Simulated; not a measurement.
## LiTaS3 (model cell, started as cubic perovskite with Ta in the octahedra): the cell at rest

It takes space group Pm-3m (No. 221, cubic). The conventional cell has a = 4.770 Å, b = 4.770 Å, c = 4.770 Å, α = 90.00°, β = 90.00°, γ = 90.00°. Nearest to Li lie 12 S at 3.37 Å. Ta has 6 S at 2.39 Å nearest. S has 2 Ta at 2.39 Å nearest. Farther neighbours and most contacts between anions are not listed.

```xyz
5
Lattice="4.7703 0.0000 0.0000 0.0000 4.7703 0.0000 0.0000 0.0000 4.7703" Properties=species:S:1:pos:R:3 pbc="T T T"
Li    0.0000    0.0000    0.0000
Ta    2.3852    2.3852    2.3852
S     2.3852    2.3852    0.0000
S     2.3852    0.0000    2.3852
S     0.0000    2.3852    2.3852
```

| Property | Result |
| --- | --- |
| method | DFT PBEsol, scalar-relativistic, plane waves, PAW; PAW set soft_1 |
| program | unnamed code |
| settings of one run | cutoff 420 eV, 8×8×8 k-mesh, Methfessel-Paxton occupations, smearing width 0.2 eV, PAW set soft 1 |
| cost | 3 runs, 6.9 s in all on 8 threads of Arm Neoverse V2, shared host (the runs of this entry) |
| notes | The structure was built from a prototype and need not be the compound’s stable phase. Spin-orbit coupling is left out, which can matter for the heavy elements here. The PAW files were made for PBE and serve the other functionals too. The starting cell was built on a prototype and not taken from a measurement, so the phase need not exist. |
| space group after relaxation (within 0.01 Å) | Pm-3m |
| lattice constant a | 4.770 Å |
| lattice constant b | 4.770 Å |
| lattice constant c | 4.770 Å |
| volume per atom | 21.7 Å³ |

The forces vanish by symmetry and the pressure is -0.007 GPa, within the tolerances set. The cell now holds 21.71 Å³/atom. The relaxation keeps the symmetry of its start, so it says nothing on stability against lower symmetry.

[Logs are printed without paths, hosts, clocks, repeated set-up lines and the standing remarks that a program may print on its own settings, such as how far it seeks lower states.]

[Hosts, paths, dates, database ids (printed as entryN), source tags and the programs' standing remarks are cut or masked in the printed files.]
